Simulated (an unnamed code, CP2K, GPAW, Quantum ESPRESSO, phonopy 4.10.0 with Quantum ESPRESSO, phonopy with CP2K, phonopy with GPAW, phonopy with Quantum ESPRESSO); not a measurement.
# KBeIBr2 (P4/mmm): modes at Γ in several programs

Wanted: relaxed cell and Γ modes of KBeIBr2 (P4/mmm), from more than one program.

Calculated with Quantum ESPRESSO 7.5; DFT LDA, scalar-relativistic, plane waves, JTH PAW pseudopotentials (first level).

The structure was built from a prototype and need not be the compound's stable phase.

### Step 1. Set-up

The structure is tetragonal, space group P4/mmm (No. 123). The conventional cell has a = 4.831 Å, b = 4.831 Å, c = 4.831 Å, α = 90.00°, β = 90.00°, γ = 90.00°. Nearest to K lie 8 Br at 3.42 Å and 4 I at 3.42 Å. Nearest to Be lie 4 Br at 2.42 Å and 2 I at 2.42 Å. Br has 2 Be at 2.42 Å and 4 K at 3.42 Å nearest. Nearest to I lie 2 Be at 2.42 Å and 4 K at 3.42 Å. Farther neighbours and most contacts between anions are not listed.

Coordinates:

```cif
data_structure
_symmetry_space_group_name_H-M 'P4/mmm'
_symmetry_Int_Tables_number 123
_cell_length_a 4.8306
_cell_length_b 4.8306
_cell_length_c 4.8306
_cell_angle_alpha 90.000
_cell_angle_beta 90.000
_cell_angle_gamma 90.000
_cell_volume 112.72
loop_
_atom_site_label
_atom_site_type_symbol
_atom_site_symmetry_multiplicity
_atom_site_Wyckoff_symbol
_atom_site_fract_x
_atom_site_fract_y
_atom_site_fract_z
_atom_site_occupancy
K1 K 1 a 0.00000 0.00000 0.00000 1
Be1 Be 1 d 0.50000 0.50000 0.50000 1
Br1 Br 2 e 0.50000 0.00000 0.50000 1
I1 I 1 c 0.50000 0.50000 0.00000 1
```

### Step 2. A probe with smearing

A cheap run with smearing and empty bands tells whether the crystal has a gap, which sets the smearing width and the k meshes later on.

This step: DFT LDA, scalar-relativistic, plane waves, PAW; PAW set soft_1 (unnamed code).

The input, input.yaml:

```yaml
crystal:
  lattice:
    - [4.8306, 0.0, 0.0]
    - [0.0, 4.8306, 0.0]
    - [0.0, 0.0, 4.8306]
  atoms:
    - { symbol: K, position: [0.0, 0.0, 0.0] }
    - { symbol: Be, position: [0.5, 0.5, 0.5] }
    - { symbol: Br, position: [0.5, 0.0, 0.5] }
    - { symbol: Br, position: [0.0, 0.5, 0.5] }
    - { symbol: I, position: [0.5, 0.5, 0.0] }
kpoints:
  mp_grid: { grid: [4, 4, 4] }
hamiltonian:
  xc: lda
  pseudopotentials: { kind: paw, paw: { folder: soft_1 }, xc_functional: pbe }
scf:
  occupations: { method: gaussian, width: 0.1 }
output:
  forces: true
  stress: true
  eigenvalues: true
```

On the command line:

```
dft run input.yaml --threads 4 --pin off --max-ram 9216MiB --backend cpu --events-out ev --progress --plain --runs-dir out
```

Numbers of over 12 decimals in the logs are rounded to 6 here.

The program printed:

```text
Engine: dft, aarch64-unknown-linux-gnu
Pseudopotentials: kind: paw
Pseudopotential: K, paw, valence charge 9, recommended cutoff 420 eV (normal), soft_1/K.paw
Pseudopotential: Be, paw, valence charge 2, recommended cutoff 420 eV (normal), soft_1/Be.paw
Pseudopotential: Br, paw, valence charge 7, recommended cutoff 420 eV (normal), soft_1/Br.paw
Pseudopotential: I, paw, valence charge 17, recommended cutoff 420 eV (normal), soft_1/I.paw
Functional definition: SPW92
  exchange = slater_x
  correlation = pw_c
Crystal: 5 atoms, lattice volume = 112.721 Å³
Basis set: ecut = 420 eV, 2205 PW (Γ)
Bands: 26, of which v1, the nominal top of the filled ones, is band 21 counted from 1 (20 counted from 0)
Symmetry: 16 space group operations
Space group: P4/mmm (ITA 123), of the structure as read, at distance tolerance 4.8e-5 Å
k-points: 18 of 64
Non-local potential: K, projectors of the file, l = 0: 3, l = 1: 2, l = 2: 2
[...]
--- Forces (eV/Å), atoms counted from 1 ---
  atom   1  K     -0.00000000    -0.00000000     0.00000000
  atom   2  Be     0.00000000    -0.00000000     0.00000000
  atom   3  Br    -0.00000000    -0.00000000     0.00000000
  atom   4  Br     0.00000000     0.00000000     0.00000000
  atom   5  I      0.00000000     0.00000000     0.00000000
  max |Σ_I F_I| component: 2.52e-29 eV/Å
--- Stress (GPa, compression-positive) ---
        4.527564       0.000000       0.000000
        0.000000       4.527564       0.000000
        0.000000       0.000000       9.505644
  P = ⅓ Tr σ = 6.1869 GPa (61.869 kbar)
--- Band table (eV; the first three rows and the last of 18) ---
  k-point 0: bands = [... 17 lower, 5.2373, 5.9503, 6.1062, 6.1062, 7.3268, 11.0454, 11.0579, 11.8072, ... 1 higher]
  k-point 1: bands = [... 17 lower, 5.1110, 5.1110, 5.5578, 5.5578, 8.3732, 11.7976, 12.0863, 12.2475, ... 1 higher]
  k-point 2: bands = [... 17 lower, 4.7799, 4.7799, 5.2763, 5.2763, 10.4039, 11.3540, 12.7940, 13.0228, ... 1 higher]
  k-point 17: bands = [... 17 lower, 6.1636, 6.3488, 7.0424, 7.0424, 9.9090, 9.9090, 10.5330, 10.7845, ... 1 higher]
[key lines of the parts left out:]
SCF converged after 7 iterations
Free energy (F): -14332.427111 eV
Fermi energy:    7.198172 eV
```

The job ended after 2 s (4 threads of Arm Neoverse N1, shared host; peak memory 0.42 GiB; 6.9 s of CPU time).

Numbers from this step:

```yaml
pressure: 6.187 GPa
volume_per_atom: 22.54 Å³
gap_on_the_k_mesh: 0.2844 eV
```

A gap of 0.28 eV on this mesh is too small to trust, so smearing is kept; the start stands at 6.2 GPa.

### Step 3. The level's own cell, Quantum ESPRESSO LDA

A level has its own equilibrium cell, which is sought here; levels that aren't relaxed below take the first one's cell. Plane waves with JTH PAW potentials: the basis doesn't move with the atoms and converges with the cutoff.

This step: DFT LDA, scalar-relativistic, plane waves, JTH PAW pseudopotentials (Quantum ESPRESSO 7.5).

The input, relax.py:

```python
import os
import numpy as np
from ase.io import read, write
from ase.calculators.espresso import Espresso, EspressoProfile
from ase.constraints import FixSymmetry
from ase.optimize import BFGS
from ase.filters import FrechetCellFilter

def calculator(label):
    return Espresso(profile=EspressoProfile(command='mpirun -n 4 pw.x -nk 4', pseudo_dir=os.path.abspath('pseudo')), directory=label,
                    pseudopotentials={'K': 'K.upf', 'Be': 'Be.upf', 'Br': 'Br.upf', 'I': 'I.upf'}, kpts=(6, 6, 6),
                    input_data=dict(ecutwfc=68.0, ecutrho=340.0, occupations='smearing', smearing='gaussian', degauss=0.002, conv_thr=1e-10,
                                    mixing_beta=0.7, electron_maxstep=200, tprnfor=True, tstress=True, disk_io='none'))

atoms = read('POSCAR')
atoms.set_constraint(FixSymmetry(atoms, symprec=1e-3))
atoms.calc = calculator('relax')
opt = BFGS(FrechetCellFilter(atoms), trajectory='relax.traj')
if not opt.run(fmax=0.002, steps=80):
    raise RuntimeError('relaxation not converged')
print('cell', atoms.cell.cellpar().round(4), 'volume per atom', round(atoms.get_volume() / len(atoms), 4))
```

The input, POSCAR:

```
K  Be Br I 
 1.0000000000000000
     4.8305999999999996    0.0000000000000000    0.0000000000000000
     0.0000000000000000    4.8305999999999996    0.0000000000000000
     0.0000000000000000    0.0000000000000000    4.8305999999999996
 K   Be  Br  I  
   1   1   2   1
Direct
  0.0000000000000000  0.0000000000000000  0.0000000000000000
  0.5000000000000000  0.5000000000000000  0.5000000000000000
  0.5000000000000000  0.0000000000000000  0.5000000000000000
  0.0000000000000000  0.5000000000000000  0.5000000000000000
  0.5000000000000000  0.5000000000000000  0.0000000000000000
```

On the command line:

```
python relax.py
```

The program printed:

```text
[banners, grids, parts of the stress and lines that vanish by symmetry left out]
[clock times left out]
Step          Energy          fmax
BFGS:    0   -12272.652520        1.382428
BFGS:    1   -12272.690259        1.298354
BFGS:    2   -12272.932646        0.550555
BFGS:    3   -12272.972075        0.220437
[...]
BFGS:   10   -12273.018502        0.021188
BFGS:   11   -12273.018635        0.000957
cell [ 4.8432  4.8432  5.4182 90.     90.     90.    ] volume per atom 25.4187
```

The steps of the relaxation:

```tsv
step	energy less that of the first step (eV)	volume (Å³)
1	0.0000	112.72
2	-0.0377	113.58
3	-0.2801	122.56
4	-0.3196	127.54
5	-0.3222	128.53
6	-0.3247	129.15
7	-0.3319	130.12
8	-0.3443	130.70
9	-0.3583	130.04
10	-0.3642	128.52
11	-0.3660	127.36
12	-0.3661	127.09
```

```tsv
cell as run	before	after	change
a (Å)	4.831	4.843	+0.3 %
b (Å)	4.831	4.843	+0.3 %
c (Å)	4.831	5.418	+12.2 %
volume (Å³/atom)	22.54	25.42	+12.8 %
```

The relaxed structure:

```
K Be Br I
1.0
     4.84321    0.00000    0.00000
     0.00000    4.84321    0.00000
     0.00000    0.00000    5.41821
K Be Br I
1 1 2 1
Direct
  0.00000 0.00000 0.00000
  0.50000 0.50000 0.50000
  0.50000 0.00000 0.50000
  0.00000 0.50000 0.50000
  0.50000 0.50000 0.00000
```

Numbers from this step:

- volume per atom: 25.42 Å³

The cutoff is raised for this step, since the stress converges more slowly than the forces and a low one would shrink the cell.

### Step 4. Forces on displaced atoms, Quantum ESPRESSO LDA (own cell)

At the zone centre all cells move alike, so single atoms of the unit cell are moved, by 0.02 Å along the few directions that symmetry leaves unlike.

The input, forces.py:

```python
import os
import numpy as np
from ase.io import read, write
from ase.calculators.espresso import Espresso, EspressoProfile
from glob import glob

def calculator(label):
    return Espresso(profile=EspressoProfile(command='mpirun -n 4 pw.x -nk 4', pseudo_dir=os.path.abspath('pseudo')), directory=label,
                    pseudopotentials={'K': 'K.upf', 'Be': 'Be.upf', 'Br': 'Br.upf', 'I': 'I.upf'}, kpts=(6, 6, 6),
                    input_data=dict(ecutwfc=50.0, ecutrho=250.0, occupations='smearing', smearing='gaussian', degauss=0.002, conv_thr=1e-10,
                                    mixing_beta=0.7, electron_maxstep=200, tprnfor=True, tstress=False, disk_io='none'))

forces = []
for name in sorted(glob('POSCAR-*')):
    atoms = read(name, format='vasp')
    atoms.calc = calculator(name.replace('POSCAR', 'disp'))
    forces.append(atoms.get_forces())
    print(name, 'energy', round(atoms.get_potential_energy(), 6), 'eV  largest force', round(float(abs(forces[-1]).max()), 5), 'eV/A', flush=True)
np.save('forces.npy', np.array(forces))
```

The input, POSCAR:

```
K  Be Br I 
 1.0000000000000000
     4.8432122000000009    0.0000000000000000    0.0000000000000000
     0.0000000000000000    4.8432122000000009    0.0000000000000000
     0.0000000000000000    0.0000000000000000    5.4182063999999999
 K   Be  Br  I  
   1   1   2   1
Direct
  0.0000000000000000  0.0000000000000000  0.0000000000000000
  0.5000000000000000  0.5000000000000000  0.5000000000000000
  0.5000000000000000  0.0000000000000000  0.5000000000000000
  0.0000000000000000  0.5000000000000000  0.5000000000000000
  0.5000000000000000  0.5000000000000000  0.0000000000000000
```

The input, displace.py:

```python
import phonopy
from phonopy.interface.calculator import read_crystal_structure, write_supercells_with_displacements

cell, info = read_crystal_structure('POSCAR', interface_mode='vasp')
ph = phonopy.Phonopy(cell, supercell_matrix=[1, 1, 1], primitive_matrix='P')
ph.generate_displacements(distance=0.02)
write_supercells_with_displacements('vasp', ph.supercell, ph.supercells_with_displacements)
ph.save('phonopy_disp.yaml')
print(len(ph.supercells_with_displacements), 'displaced supercells of', len(ph.supercell), 'atoms')
```

On the command line:

```
python displace.py
python forces.py
```

The program printed:

```text
POSCAR-001 energy -12273.006048 eV  largest force 0.02014 eV/A
POSCAR-002 energy -12273.00667 eV  largest force 0.03689 eV/A
POSCAR-003 energy -12273.005935 eV  largest force 0.02258 eV/A
POSCAR-004 energy -12273.005771 eV  largest force 0.02881 eV/A
```

The largest force components lie between 0.020 and 0.037 eV/Å. The forces are taken at 50 Ry, well under the cutoff of the relaxation, so they carry a larger basis error.

### Step 5. Force constants by phonopy, Quantum ESPRESSO LDA (own cell)

Forces over shifts give the constants, symmetry fills in the rest, and the drift of the forces is removed so that the acoustic modes vanish at Γ.

The input, phonons.py:

```python
import numpy as np
import phonopy

ph = phonopy.load('phonopy_disp.yaml', produce_fc=False, is_nac=False)
f = np.load('forces.npy')
ph.forces = f - f.mean(axis=1, keepdims=True)
ph.produce_force_constants()
ph.symmetrize_force_constants()
ph.run_qpoints([[0, 0, 0]])
print('THz', np.round(ph.qpoints.frequencies[0], 3))
ph.set_irreps([0, 0, 0], degeneracy_tolerance=0.05)
ph.show_irreps()
```

On the command line:

```
python phonons.py
```

The program printed:

```text
THz [-8.379 -8.379 -8.341 -0.674  0.     0.     0.     1.218  1.218  1.471
  3.208  3.208  3.215  3.643  3.643]

-------------------------------
  Irreducible representations
-------------------------------
q-point: [0. 0. 0.]
Point group: 4/mmm
Point group at q-point: 4/mmm

Original rotation matrices:

     1         2         3         4         5         6
 --------  --------  --------  --------  --------  --------
  1  0  0  -1  0  0   0 -1  0   0  1  0  -1  0  0   1  0  0
  0  1  0   0 -1  0   1  0  0  -1  0  0   0 -1  0   0  1  0
  0  0  1   0  0 -1   0  0  1   0  0 -1   0  0  1   0  0 -1

     7         8         9        10        11        12
 --------  --------  --------  --------  --------  --------
  0  1  0   0 -1  0   1  0  0  -1  0  0   0 -1  0   0  1  0
 -1  0  0   1  0  0   0 -1  0   0  1  0  -1  0  0   1  0  0
  0  0  1   0  0 -1   0  0 -1   0  0  1   0  0 -1   0  0  1

    13        14        15        16
 --------  --------  --------  --------
 -1  0  0   1  0  0   0  1  0   0 -1  0
  0  1  0   0 -1  0   1  0  0  -1  0  0
  0  0 -1   0  0  1   0  0 -1   0  0  1

Transformation matrix:

 1.000  0.000  0.000
 0.000  1.000  0.000
 0.000  0.000  1.000

Rotation matrices after transformation matrix:

     E         i        C4        S4        C2        sgh
 --------  --------  --------  --------  --------  --------
  1  0  0  -1  0  0   0 -1  0   0  1  0  -1  0  0   1  0  0
  0  1  0   0 -1  0   1  0  0  -1  0  0   0 -1  0   0  1  0
  0  0  1   0  0 -1   0  0  1   0  0 -1   0  0  1   0  0 -1

    C4        S4        C2'       sgv      C2''       sgd
 --------  --------  --------  --------  --------  --------
  0  1  0   0 -1  0   1  0  0  -1  0  0   0 -1  0   0  1  0
 -1  0  0   1  0  0   0 -1  0   0  1  0  -1  0  0   1  0  0
  0  0  1   0  0 -1   0  0 -1   0  0  1   0  0 -1   0  0  1

    C2'       sgv      C2''       sgd
 --------  --------  --------  --------
 -1  0  0   1  0  0   0  1  0   0 -1  0
  0  1  0   0 -1  0   1  0  0  -1  0  0
  0  0 -1   0  0  1   0  0 -1   0  0  1

Character table:

  1 (  -8.379): Not found. Try adjusting tolerance value in IRREPS.
    ( 3,   0.0) ( 3, 180.0) ( 1,   0.0) ( 1, 180.0) ( 1, 180.0) ( 1,   0.0)
    ( 1,   0.0) ( 1, 180.0) ( 1, 180.0) ( 1,   0.0) ( 1, 180.0) ( 1,   0.0)
    ( 1, 180.0) ( 1,   0.0) ( 1, 180.0) ( 1,   0.0)

  4 (  -0.674): A2u
    ( 1,   0.0) ( 1, 180.0) ( 1,   0.0) ( 1, 180.0) ( 1,   0.0) ( 1, 180.0)
    ( 1,   0.0) ( 1, 180.0) ( 1, 180.0) ( 1,   0.0) ( 1, 180.0) ( 1,   0.0)
    ( 1, 180.0) ( 1,   0.0) ( 1, 180.0) ( 1,   0.0)

  5 (  -0.000): Not found. Try adjusting tolerance value in IRREPS.
    ( 3,   0.0) ( 3, 180.0) ( 1,   0.0) ( 1, 180.0) ( 1, 180.0) ( 1,   0.0)
    ( 1,   0.0) ( 1, 180.0) ( 1, 180.0) ( 1,   0.0) ( 1, 180.0) ( 1,   0.0)
    ( 1, 180.0) ( 1,   0.0) ( 1, 180.0) ( 1,   0.0)

  8 (   1.218): Eu
    ( 2,   0.0) ( 2, 180.0) ( 0,   0.0) ( 0,   0.0) ( 2, 180.0) ( 2,   0.0)
    ( 0,   0.0) ( 0,   0.0) ( 0,   0.0) ( 0,   0.0) ( 0,   0.0) ( 0,   0.0)
    ( 0,   0.0) ( 0,   0.0) ( 0,   0.0) ( 0,   0.0)

 10 (   1.471): B2u
    ( 1,   0.0) ( 1, 180.0) ( 1, 180.0) ( 1,   0.0) ( 1,   0.0) ( 1, 180.0)
    ( 1, 180.0) ( 1,   0.0) ( 1, 180.0) ( 1,   0.0) ( 1,   0.0) ( 1, 180.0)
    ( 1, 180.0) ( 1,   0.0) ( 1,   0.0) ( 1, 180.0)

 11 (   3.208): Not found. Try adjusting tolerance value in IRREPS.
    ( 3,   0.0) ( 3, 180.0) ( 1,   0.0) ( 1, 180.0) ( 1, 180.0) ( 1,   0.0)
    ( 1,   0.0) ( 1, 180.0) ( 1, 180.0) ( 1,   0.0) ( 1, 180.0) ( 1,   0.0)
    ( 1, 180.0) ( 1,   0.0) ( 1, 180.0) ( 1,   0.0)

 14 (   3.643): Eu
    ( 2,   0.0) ( 2, 180.0) ( 0,   0.0) ( 0,   0.0) ( 2, 180.0) ( 2,   0.0)
    ( 0,   0.0) ( 0,   0.0) ( 0,   0.0) ( 0,   0.0) ( 0,   0.0) ( 0,   0.0)
    ( 0,   0.0) ( 0,   0.0) ( 0,   0.0) ( 0,   0.0)
```

Worked out from the results:

| Quantity | Value |
| --- | --- |
| highest optical zone-centre mode (no LO-TO term) | 121.5 cm⁻¹ |
| lowest optical zone-centre mode | -279.5 cm⁻¹ |

No LO-TO term; unit eigenvectors of the mass-weighted matrix. Modes at Γ, with each element's share of the kinetic energy (negative means imaginary):

```tsv
mode	frequency (cm⁻¹)	K %	Be %	Br %	I %
1	-279.5	0	95	4	0
2	-279.5	0	95	4	0
3	-278.2	0	96	1	3
4	-22.5	88	1	5	6
5	0.0	12	3	48	38
6	0.0	12	3	48	38
7	0.0	12	3	48	38
8	40.6	12	1	54	33
9	40.6	12	1	54	33
10	49.1	0	0	100	0
11	107.0	29	1	69	1
12	107.0	29	1	69	1
13	107.2	0	0	46	53
14	121.5	47	0	25	28
15	121.5	47	0	25	28
```

Displacements in mode 1 (-279.5 cm⁻¹), the largest set to 1:
```
K1   0.00  0.00  0.00
Be2  0.00  1.00  0.00
Br3  0.00 -0.07  0.00
Br4  0.00 -0.03  0.00
I5   0.00 -0.01  0.00
```

Displacements in mode 8 (40.6 cm⁻¹), the largest set to 1:
```
K1   0.00 -0.71  0.00
Be2  0.00  0.36  0.00
Br3  0.00  0.35  0.00
Br4  0.00  1.00  0.00
I5   0.00 -0.66  0.00
```

The lowest optical mode at Γ is imaginary, 279i cm⁻¹.

### Step 6. Displaced cells, GPAW LDA

Plane waves don't move with the atoms and converge with the cutoff; the PAW setups add fixed atomic parts.

This step: DFT LDA, scalar-relativistic, plane waves, GPAW PAW setups (GPAW 26.7.0).

The input, forces.py:

```python
import os
import numpy as np
from ase.io import read, write
from gpaw import GPAW, PW, FermiDirac
from glob import glob
from ase.parallel import parprint, world

def calculator(label):
    return GPAW(mode=PW(650), xc='LDA', kpts={'size': (6, 6, 6), 'gamma': True}, occupations=FermiDirac(0.01),
                convergence={'forces': 1e-4, 'density': 1e-7}, maxiter=200, txt=label + '.txt')

forces = []
for name in sorted(glob('POSCAR-*')):
    atoms = read(name, format='vasp')
    atoms.calc = calculator(name.replace('POSCAR', 'disp'))
    forces.append(atoms.get_forces())
    parprint(name, 'energy', round(atoms.get_potential_energy(), 6), 'eV  largest force', round(float(abs(forces[-1]).max()), 5), 'eV/A', flush=True)
if world.rank == 0:
    np.save('forces.npy', np.array(forces))
```

POSCAR is that of step 4.

displace.py is that of step 4.

On the command line:

```
python displace.py
mpirun -n 4 gpaw python forces.py
```

The program printed:

```text
POSCAR-001 energy -16.468976 eV  largest force 0.0198 eV/A
POSCAR-002 energy -16.469586 eV  largest force 0.03669 eV/A
POSCAR-003 energy -16.468852 eV  largest force 0.02282 eV/A
POSCAR-004 energy -16.468687 eV  largest force 0.02954 eV/A
```

Worked out from the results:

```
net force left over, by displaced cell : 0, 0, 0, 0 eV/Å
```

The largest force components lie between 0.020 and 0.037 eV/Å.

[end of part 1 of 2]

[Host names and launcher messages were left out of these logs when they were recorded.]

[Logs are printed without paths, hosts, clocks, repeated set-up lines and the standing remarks that a program may print on its own settings, such as how far it seeks lower states.]

[Hosts, paths, dates, database ids (printed as entryN), source tags and the programs' standing remarks are cut or masked in the printed files.]
